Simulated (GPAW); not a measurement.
## In2Te2 monolayer: work function by functional and basis

Aim: the work function of both faces of In2Te2 monolayer, and its spread over functionals and bases. Where a layer proves gapped, the work function hangs on where the smearing puts the Fermi level, and the band edges take its place.

Calculated with GPAW 26.7.0; GPAW, PAW setups; layer in a repeated cell with vacuum, relaxation of atoms and in-plane cell, in the first sound run; inputs show where later runs differ.

This is a report of a sequence of runs, with most program output left out.

## (1) The starting structure

The cell holds 4 atoms: 2 Te and 2 In. Its edges and angles: a = 4.415 Å, b = 4.415 Å, c = 21.299 Å, α = 90.0°, β = 90.0°, γ = 120.0°. Vacuum lies along c.

## (2) Relaxing the atoms

Forces are removed first; all later runs use this geometry.

File run.py:

```python
import json
import numpy as np
from ase import Atoms
from ase.filters import FrechetCellFilter
from ase.optimize import BFGS
from gpaw import GPAW, PW

slab = Atoms(
    ['Te', 'In', 'In', 'Te'],
    positions=[
        [-0.00000, 2.54889, 8.00000],
        [0.00000, 0.00000, 9.22967],
        [0.00000, 0.00000, 12.06967],
        [-0.00000, 2.54889, 13.29933]],
    cell=[[4.4148, 0.0, 0.0], [-2.2074, 3.82333, 0.0], [0.0, 0.0, 21.2993]],
    pbc=[True, True, True])

slab.calc = GPAW(mode=PW(600), xc='PBE', kpts={'size': (9, 9, 1), 'gamma': True},
                 occupations={'name': 'fermi-dirac', 'width': 0.05}, nbands='160%',
                 convergence={'density': 1e-05}, maxiter=200,
                 symmetry={'tolerance': 1e-3}, txt='slab.txt')
result = {}
# The in-plane cell is free; stress needs a cell that repeats along all three vectors
path = []
opt = BFGS(FrechetCellFilter(slab, mask=[1, 1, 0, 0, 0, 1]), maxstep=0.2)
opt.attach(lambda: path.append((slab.get_potential_energy(), slab.positions.tolist(), slab.get_forces().tolist())))
result['relaxed'] = bool(opt.run(fmax=0.02, steps=45))
result['path'] = path
result['cell'] = slab.cell.tolist()
print('in-plane lattice', slab.cell.cellpar().round(4)[[0, 1, 5]])
energy = slab.get_potential_energy()
fermi = slab.calc.get_fermi_level()
v = slab.calc.get_electrostatic_potential().mean((0, 1)) - fermi
n = slab.calc.get_pseudo_density().mean((0, 1))
L = slab.cell[2, 2]
z = np.arange(len(v)) * L / len(v)
low, high = slab.positions[:, 2].min(), slab.positions[:, 2].max()
below, above = np.interp([low - 5.8, high + 5.8], z, v)
slopes = [np.interp(x, z, np.gradient(v, z)) for x in (low - 5.8, high + 5.8)]
eps = np.array([[slab.calc.get_eigenvalues(k, s) for k in range(len(slab.calc.get_ibz_k_points()))]
                for s in range(slab.calc.get_number_of_spins())]) - fermi
top, bottom = eps[eps < 0].max(), eps[eps > 0].min()
dipole = slab.get_dipole_moment()[2]
print(f'energy {energy:.4f} eV, Fermi level {fermi:.4f} eV, dipole {dipole:.5f} e A')
print(f'potential 5.8 A off the faces, from the Fermi level: lower {below:.4f} eV, upper {above:.4f} eV')
print(f'slope of the potential there: lower {slopes[0]:.5f}, upper {slopes[1]:.5f} eV/A')
print(f'nearest levels on the mesh: {top:.4f} and {bottom:.4f} eV')
print('magnetic moment', round(slab.get_magnetic_moment(), 3))
result.update(energy=energy, fermi=fermi, dipole=dipole, below=below, above=above, slopes=slopes, edges=[top, bottom],
              z=z.tolist(), v=v.tolist(), n=n.tolist(), positions=slab.positions.tolist(),
              forces=slab.get_forces(apply_constraint=False).tolist(), moments=slab.get_magnetic_moments().tolist())
json.dump(result, open('result.json', 'w'))
```

Run with:

```
> OMP_NUM_THREADS=1 OPENBLAS_NUM_THREADS=1 python run.py
```

Elapsed: 10 min, on 1 thread of Arm Neoverse V2, shared host; peak memory 0.51 GiB.

Numbers from this step:

```yaml
dipole_along_the_normal: -9.90e-5 e·Å
levels_nearest_the_fermi_level_on_the_mesh: -0.7463, 0.6367 eV from the Fermi level
```

The electrostatic potential energy of an electron (without an applied field's), less the Fermi level, planar mean oscillates, so the rows of the table below give means over windows of 1 Å about each position, cut where the curve ends. Its maxima inside the range that stand out by 2 % of the span (Å: eV): 8.6: -6.21, 10.6: 2.47, 12.7: -6.21. Its minima: 7.9: -13.0, 9.2: -10.7, 12.1: -10.7, 13.4: -13.0.

Table of electrostatic potential energy of an electron (without an applied field's), less the Fermi level, planar mean by z; means over each step:

| z (Å) | electrostatic potential energy of an electron (without an applied field's), less the Fermi level, planar mean (eV) |
| --- | --- |
| 0 | 4.68 |
| 1 | 4.68 |
| 2 | 4.68 |
| 3 | 4.68 |
| 4 | 4.68 |
| 5 | 4.65 |
| 6 | 4.32 |
| 7 | -0.279 |
| 8 | -10.4 |
| 9 | -8.55 |
| 10 | -1.34 |
| 11 | 1.04 |
| 12 | -8.25 |
| 13 | -9.15 |
| 14 | -4.37 |
| 15 | 3.87 |
| 16 | 4.62 |
| 17 | 4.67 |
| 18 | 4.67 |
| 19 | 4.68 |
| 20 | 4.68 |
| 21 | 4.68 |

The pseudo valence density, planar mean oscillates, so the rows of the table below give means over windows of 1.87 Å about each position, cut where the curve ends. Its maxima inside the range that stand out by 2 % of the span (Å: e/Å³): 7.3: 0.204, 9.2: 0.849, 12.1: 0.849, 14.0: 0.204. Its minima: 7.8: 0.0898, 10.7: 0.0667, 13.5: 0.0898.

Table of pseudo valence density, planar mean by z; means over each step:

z (Å), pseudo valence density, planar mean (e/Å³) and a bar:
```
     2.81      0.000 
     4.68      0.001 
     6.54      0.077 #####
     8.42      0.368 ########################
    10.29      0.196 #############
    12.16      0.456 ##############################
    14.03      0.129 ########
    15.90      0.006 
    17.77      0.000
```

The relaxation lowered the energy of the cell by 0.0882 eV (energies extrapolated to zero smearing; the optimiser's log prints free energies). The largest force left on a free atom is 0.017 eV/Å.

## (3) The slab's potential

With the geometry fixed, the planar mean of the potential gives the vacuum level on each side.

This step: GPAW, PAW setups; slab in vacuum (GPAW 26.7.0).

The cell differs from the one that the last finished run ended in (c 21.299 → 21.585 Å).

run.py, as its differences from that of step 2:

```diff
@@ -3,4 +3,2 @@
 from ase import Atoms
-from ase.filters import FrechetCellFilter
-from ase.optimize import BFGS
 from gpaw import GPAW, PW
@@ -10,22 +8,15 @@
     positions=[
-        [-0.00000, 2.54889, 8.00000],
-        [0.00000, 0.00000, 9.22967],
-        [0.00000, 0.00000, 12.06967],
-        [-0.00000, 2.54889, 13.29933]],
-    cell=[[4.4148, 0.0, 0.0], [-2.2074, 3.82333, 0.0], [0.0, 0.0, 21.2993]],
-    pbc=[True, True, True])
+        [-0.00000, 2.52067, 8.00000],
+        [-0.00000, 0.00000, 9.38422],
+        [0.00000, 0.00000, 12.20074],
+        [0.00000, 2.52067, 13.58494]],
+    cell=[[4.36592, -0.0, 0.0], [-2.18296, 3.781, 0.0], [0.0, 0.0, 21.5849]],
+    pbc=[True, True, False])
 
-slab.calc = GPAW(mode=PW(600), xc='PBE', kpts={'size': (9, 9, 1), 'gamma': True},
+slab.calc = GPAW(mode=PW(400), xc='PBE', kpts={'size': (9, 9, 1), 'gamma': True},
                  occupations={'name': 'fermi-dirac', 'width': 0.05}, nbands='160%',
                  convergence={'density': 1e-05}, maxiter=200,
+                 poissonsolver={'dipolelayer': 'xy'},
                  symmetry={'tolerance': 1e-3}, txt='slab.txt')
 result = {}
-# The in-plane cell is free; stress needs a cell that repeats along all three vectors
-path = []
-opt = BFGS(FrechetCellFilter(slab, mask=[1, 1, 0, 0, 0, 1]), maxstep=0.2)
-opt.attach(lambda: path.append((slab.get_potential_energy(), slab.positions.tolist(), slab.get_forces().tolist())))
-result['relaxed'] = bool(opt.run(fmax=0.02, steps=45))
-result['path'] = path
-result['cell'] = slab.cell.tolist()
-print('in-plane lattice', slab.cell.cellpar().round(4)[[0, 1, 5]])
 energy = slab.get_potential_energy()
```

Wall time 42 s (1 thread); peak memory 0.25 GiB.

This step gave:

```yaml
dipole_along_the_normal: 9.21e-5 e·Å
levels_nearest_the_fermi_level_on_the_mesh: -0.7442, 0.6346 eV from the Fermi level
upper_work_function: 4.673 eV
lower_work_function: 4.681 eV
upper_ionisation_energy: 5.417 eV
```

The electrostatic potential energy of an electron (without an applied field's), less the Fermi level, planar mean oscillates, so the rows of the table below give means over windows of 1 Å about each position, cut where the curve ends. Its maxima inside the range that stand out by 2 % of the span (Å: eV): 8.7: -6.20, 10.8: 2.47, 12.8: -6.21. Its minima: 8.0: -13.0, 9.4: -10.6, 12.2: -10.6, 13.6: -13.0.

Electrostatic potential energy of an electron (without an applied field's), less the Fermi level, planar mean against z; means over each step:

| z (Å) | electrostatic potential energy of an electron (without an applied field's), less the Fermi level, planar mean (eV) |
| --- | --- |
| 0 | 4.68 |
| 1 | 4.68 |
| 2 | 4.68 |
| 3 | 4.68 |
| 4 | 4.68 |
| 5 | 4.67 |
| 6 | 4.44 |
| 7 | 1.13 |
| 8 | -10.2 |
| 9 | -8.28 |
| 10 | -2.93 |
| 11 | 1.60 |
| 12 | -7.38 |
| 13 | -8.46 |
| 14 | -6.46 |
| 15 | 3.47 |
| 16 | 4.60 |
| 17 | 4.67 |
| 18 | 4.67 |
| 19 | 4.67 |
| 20 | 4.67 |
| 21 | 4.67 |

Pseudo valence density, planar mean against z:

| z (Å) | pseudo valence density, planar mean (e/Å³) |
| --- | --- |
| 0.00 | 0 |
| 0.65 | 0 |
| 1.08 | 0 |
| 1.73 | 8.5e-7 |
| 2.37 | 0 |
| 2.81 | 0 |
| 3.45 | 7.6e-6 |
| 4.10 | 4.0e-5 |
| 4.53 | 1.3e-4 |
| 5.18 | 7.7e-4 |
| 5.83 | 0.00462 |
| 6.26 | 0.0152 |
| 6.91 | 0.0819 |
| 7.55 | 0.202 |
| 7.99 | 0.0899 |
| 8.63 | 0.330 |
| 9.28 | 0.818 |
| 9.71 | 0.477 |
| 10.36 | 0.0940 |
| 11.01 | 0.0715 |
| 11.66 | 0.248 |
| 12.09 | 0.783 |
| 12.74 | 0.388 |
| 13.38 | 0.163 |
| 13.81 | 0.140 |
| 14.46 | 0.132 |
| 15.11 | 0.0274 |
| 15.54 | 0.00839 |
| 16.19 | 0.00140 |
| 16.84 | 2.4e-4 |
| 17.27 | 7.2e-5 |
| 17.92 | 1.2e-5 |
| 18.56 | 2.8e-6 |
| 18.99 | 1.4e-6 |
| 19.64 | 0 |
| 20.29 | 0 |
| 20.72 | 0 |
| 21.37 | 0 |

The layer is gapped, so the Fermi level lies somewhere inside the gap, set by smearing and numerics, and these work functions are no property of the material; the band edges below the vacuum level are. The potential is flat to 6.1e-6 eV/Å where it is read, so the vacuum is wide enough.

## (4) Self-consistent run: xc = "LDA"

The same geometry under LDA, to see how far the functional moves the levels against the vacuum.

run.py, as its differences from that of step 3:

```diff
@@ -15,3 +15,3 @@
 
-slab.calc = GPAW(mode=PW(400), xc='PBE', kpts={'size': (9, 9, 1), 'gamma': True},
+slab.calc = GPAW(mode=PW(400), xc='LDA', kpts={'size': (9, 9, 1), 'gamma': True},
                  occupations={'name': 'fermi-dirac', 'width': 0.05}, nbands='160%',
```

The job ended after 41 s (1 thread; peak memory 0.24 GiB).

Numbers from this step:

| Quantity | Value |
| --- | --- |
| dipole along the normal | 8.74e-5 e·Å |
| levels nearest the Fermi level on the mesh | -0.6746, 0.5624 eV from the Fermi level |
| upper work function | 4.967 eV |
| lower work function | 4.975 eV |
| upper ionisation energy | 5.641 eV |

The electrostatic potential energy of an electron (without an applied field's), less the Fermi level, planar mean oscillates, so the rows of the table below give means over windows of 1 Å about each position, cut where the curve ends. Its maxima inside the range that stand out by 2 % of the span (Å: eV): 8.7: -5.80, 10.8: 2.90, 12.8: -5.80. Its minima: 8.0: -12.6, 9.4: -10.2, 12.2: -10.2, 13.6: -12.6.

Table of electrostatic potential energy of an electron (without an applied field's), less the Fermi level, planar mean by z; means over each step:

z (Å), electrostatic potential energy of an electron (without an applied field's), less the Fermi level, planar mean (eV) and a bar from the least value:
```
        0        5.0 ##############################
        1        5.0 ##############################
        2        5.0 ##############################
        3        5.0 ##############################
        4        5.0 ##############################
        5        5.0 ##############################
        6        4.7 ##############################
        7        1.4 #######################
        8       -9.8 
        9       -7.9 ####
       10       -2.5 ###############
       11        2.0 ########################
       12       -7.0 ######
       13       -8.1 ####
       14       -6.1 ########
       15        3.8 ############################
       16        4.9 ##############################
       17        5.0 ##############################
       18        5.0 ##############################
       19        5.0 ##############################
       20        5.0 ##############################
       21        5.0 ##############################
```

The pseudo valence density, planar mean by z:

| z (Å) | pseudo valence density, planar mean (e/Å³) |
| --- | --- |
| 0.00 | 0 |
| 0.65 | 0 |
| 1.08 | 0 |
| 1.73 | 8.5e-7 |
| 2.37 | 0 |
| 2.81 | 0 |
| 3.45 | 6.7e-6 |
| 4.10 | 3.6e-5 |
| 4.53 | 1.2e-4 |
| 5.18 | 7.5e-4 |
| 5.83 | 0.00460 |
| 6.26 | 0.0152 |
| 6.91 | 0.0812 |
| 7.55 | 0.202 |
| 7.99 | 0.0884 |
| 8.63 | 0.332 |
| 9.28 | 0.815 |
| 9.71 | 0.478 |
| 10.36 | 0.0945 |
| 11.01 | 0.0710 |
| 11.66 | 0.250 |
| 12.09 | 0.780 |
| 12.74 | 0.390 |
| 13.38 | 0.163 |
| 13.81 | 0.140 |
| 14.46 | 0.131 |
| 15.11 | 0.0272 |
| 15.54 | 0.00838 |
| 16.19 | 0.00137 |
| 16.84 | 2.2e-4 |
| 17.27 | 6.6e-5 |
| 17.92 | 1.0e-5 |
| 18.56 | 2.5e-6 |
| 18.99 | 1.3e-6 |
| 19.64 | 0 |
| 20.29 | 0 |
| 20.72 | 0 |
| 21.37 | 0 |

Force by atom:

| atom | x (eV/Å) | y (eV/Å) | z (eV/Å) | size |
| --- | --- | --- | --- | --- |
| Te1 | 0.000 | 0.000 | 0.450 | 0.450 |
| In2 | 0.000 | 0.000 | -0.035 | 0.035 |
| In3 | 0.000 | 0.000 | 0.035 | 0.035 |
| Te4 | 0.000 | 0.000 | -0.450 | 0.450 |

The highest filled level lies 0.675 eV under the Fermi level, so the ionisation energy from the upper face is 4.967 + 0.675 = 5.641 eV, against 5.417 eV in the base run.

## (5) Self-consistent run: xc = "revPBE"

The same geometry under revPBE, to see how far the functional moves the levels against the vacuum.

run.py, as its differences from that of step 4:

```diff
@@ -15,3 +15,3 @@
 
-slab.calc = GPAW(mode=PW(400), xc='LDA', kpts={'size': (9, 9, 1), 'gamma': True},
+slab.calc = GPAW(mode=PW(400), xc='revPBE', kpts={'size': (9, 9, 1), 'gamma': True},
                  occupations={'name': 'fermi-dirac', 'width': 0.05}, nbands='160%',
```

It took 42 s on 1 thread; peak memory 0.25 GiB.

This step gave:

| Property | Result |
| --- | --- |
| dipole along the normal | 9.30e-5 e·Å |
| levels nearest the Fermi level on the mesh | -0.7715, 0.6645 eV from the Fermi level |
| upper work function | 4.562 eV |
| lower work function | 4.570 eV |
| upper ionisation energy | 5.333 eV |

The highest filled level lies 0.772 eV under the Fermi level, so the ionisation energy from the upper face is 4.562 + 0.772 = 5.333 eV, against 5.417 eV in the base run.

## (6) Self-consistent run: xc = "RPBE"

The same geometry under RPBE, to see how far the functional moves the levels against the vacuum.

run.py, as its differences from that of step 5:

```diff
@@ -15,3 +15,3 @@
 
-slab.calc = GPAW(mode=PW(400), xc='revPBE', kpts={'size': (9, 9, 1), 'gamma': True},
+slab.calc = GPAW(mode=PW(400), xc='RPBE', kpts={'size': (9, 9, 1), 'gamma': True},
                  occupations={'name': 'fermi-dirac', 'width': 0.05}, nbands='160%',
```

The job ended after 43 s (1 thread; peak memory 0.25 GiB).

Numbers from this step:

| Quantity | Value |
| --- | --- |
| dipole along the normal | 9.35e-5 e·Å |
| levels nearest the Fermi level on the mesh | -0.7781, 0.6706 eV from the Fermi level |
| upper ionisation energy | 5.340 eV |

Electrostatic potential energy of an electron (without an applied field's), less the Fermi level, planar mean against z:

| z (Å) | electrostatic potential energy of an electron (without an applied field's), less the Fermi level, planar mean (eV) |
| --- | --- |
| 0.0 | 4.57 |
| 0.5 | 4.57 |
| 1.0 | 4.57 |
| 1.5 | 4.57 |
| 2.0 | 4.57 |
| 2.5 | 4.57 |
| 3.0 | 4.57 |
| 3.5 | 4.57 |
| 4.0 | 4.57 |
| 4.5 | 4.57 |
| 5.0 | 4.56 |
| 5.5 | 4.52 |
| 6.0 | 4.39 |
| 6.5 | 3.86 |
| 7.0 | 1.82 |
| 7.5 | -4.90 |
| 8.0 | -13.1 |
| 8.5 | -7.85 |
| 9.0 | -7.96 |
| 9.5 | -10.1 |
| 10.0 | -2.36 |
| 10.5 | 1.73 |
| 11.0 | 2.00 |
| 11.5 | -1.29 |
| 12.0 | -9.06 |
| 12.5 | -8.87 |
| 13.0 | -7.04 |
| 13.5 | -13.0 |
| 14.0 | -6.67 |
| 14.5 | 1.11 |
| 15.0 | 3.67 |
| 15.5 | 4.33 |
| 16.0 | 4.50 |
| 16.5 | 4.55 |
| 17.0 | 4.56 |
| 17.5 | 4.56 |
| 18.0 | 4.56 |
| 18.5 | 4.56 |
| 19.0 | 4.56 |
| 19.5 | 4.56 |
| 20.0 | 4.56 |
| 20.5 | 4.56 |
| 21.0 | 4.56 |

The highest filled level lies 0.778 eV under the Fermi level, so the ionisation energy from the upper face is 4.562 + 0.778 = 5.340 eV, against 5.417 eV in the base run.

## (7) OptPBE vdW: xc = "optPBE-vdW"

The same geometry under optPBE-vdW, to see how far the functional moves the levels against the vacuum (the van der Waals functionals take revPBE setups).

run.py, as its differences from that of step 6:

```diff
@@ -15,3 +15,3 @@
 
-slab.calc = GPAW(mode=PW(400), xc='RPBE', kpts={'size': (9, 9, 1), 'gamma': True},
+slab.calc = GPAW(mode=PW(400), xc='optPBE-vdW', kpts={'size': (9, 9, 1), 'gamma': True},
                  occupations={'name': 'fermi-dirac', 'width': 0.05}, nbands='160%',
```

Elapsed: 47 s, on 1 thread; peak memory 0.47 GiB.

Numbers from this step:

- dipole along the normal: 9.18e-5 e·Å
- levels nearest the Fermi level on the mesh: -0.7427, 0.6290 eV from the Fermi level
- upper work function: 4.890 eV
- lower work function: 4.898 eV
- upper ionisation energy: 5.633 eV

The highest filled level lies 0.743 eV under the Fermi level, so the ionisation energy from the upper face is 4.890 + 0.743 = 5.633 eV, against 5.417 eV in the base run.

## (8) Self-consistent run: xc = "vdW-DF2"

The same geometry under vdW-DF2, to see how far the functional moves the levels against the vacuum (the van der Waals functionals take revPBE setups).

run.py, as its differences from that of step 7:

```diff
@@ -15,3 +15,3 @@
 
-slab.calc = GPAW(mode=PW(400), xc='optPBE-vdW', kpts={'size': (9, 9, 1), 'gamma': True},
+slab.calc = GPAW(mode=PW(400), xc='vdW-DF2', kpts={'size': (9, 9, 1), 'gamma': True},
                  occupations={'name': 'fermi-dirac', 'width': 0.05}, nbands='160%',
```

Run time: 49 s. Hardware: 1 thread; peak memory 0.47 GiB.

This step gave:

```
dipole along the normal                    : 9.20e-5 e·Å
levels nearest the Fermi level on the mesh : -0.6959, 0.5773 eV from the Fermi level
upper work function                        : 5.064 eV
lower work function                        : 5.072 eV
upper ionisation energy                    : 5.760 eV
```

The highest filled level lies 0.696 eV under the Fermi level, so the ionisation energy from the upper face is 5.064 + 0.696 = 5.760 eV, against 5.417 eV in the base run.

## (9) Real-space grid: mode = "fd"

A real-space grid is a second complete basis, so it checks the plane-wave result.

run.py, as its differences from that of step 8:

```diff
@@ -3,3 +3,3 @@
 from ase import Atoms
-from gpaw import GPAW, PW
+from gpaw import GPAW
 
@@ -15,3 +15,3 @@
 
-slab.calc = GPAW(mode=PW(400), xc='vdW-DF2', kpts={'size': (9, 9, 1), 'gamma': True},
+slab.calc = GPAW(mode='fd', h=0.18, xc='PBE', kpts={'size': (9, 9, 1), 'gamma': True},
                  occupations={'name': 'fermi-dirac', 'width': 0.05}, nbands='160%',
```

Elapsed: 2.2 min, on 1 thread; peak memory 0.7 GiB.

This step gave:

```
dipole along the normal                    : 7.07e-4 e·Å
levels nearest the Fermi level on the mesh : -0.7468, 0.6371 eV from the Fermi level
upper work function                        : 4.672 eV
lower work function                        : 4.680 eV
upper ionisation energy                    : 5.419 eV
```

Electrostatic potential energy of an electron (without an applied field's), less the Fermi level, planar mean against z:

| z (Å) | electrostatic potential energy of an electron (without an applied field's), less the Fermi level, planar mean (eV) |
| --- | --- |
| 0.0 | 4.68 |
| 0.5 | 4.68 |
| 1.0 | 4.68 |
| 1.5 | 4.68 |
| 2.0 | 4.68 |
| 2.5 | 4.68 |
| 3.0 | 4.68 |
| 3.5 | 4.68 |
| 4.0 | 4.68 |
| 4.5 | 4.68 |
| 5.0 | 4.67 |
| 5.5 | 4.64 |
| 6.0 | 4.50 |
| 6.5 | 3.98 |
| 7.0 | 1.94 |
| 7.5 | -4.77 |
| 8.0 | -13.0 |
| 8.5 | -7.71 |
| 9.0 | -7.79 |
| 9.5 | -9.89 |
| 10.0 | -2.15 |
| 10.5 | 1.93 |
| 11.0 | 2.19 |
| 11.5 | -1.07 |
| 12.0 | -8.89 |
| 12.5 | -8.74 |
| 13.0 | -6.88 |
| 13.5 | -12.9 |
| 14.0 | -6.54 |
| 14.5 | 1.24 |
| 15.0 | 3.78 |
| 15.5 | 4.45 |
| 16.0 | 4.62 |
| 16.5 | 4.66 |
| 17.0 | 4.67 |
| 17.5 | 4.67 |
| 18.0 | 4.67 |
| 18.5 | 4.67 |
| 19.0 | 4.67 |
| 19.5 | 4.67 |
| 20.0 | 4.67 |
| 20.5 | 4.67 |
| 21.0 | 4.67 |

The highest filled level lies 0.747 eV under the Fermi level, so the ionisation energy from the upper face is 4.672 + 0.747 = 5.419 eV, against 5.417 eV in the base run.

(Part 1 of 2 ends here.)

[Logs are printed without paths, hosts, clocks, repeated set-up lines and the standing remarks that a program may print on its own settings, such as how far it seeks lower states.]

[Hosts, paths, dates, database ids (printed as entryN), source tags and the programs' standing remarks are cut or masked in the printed files.]
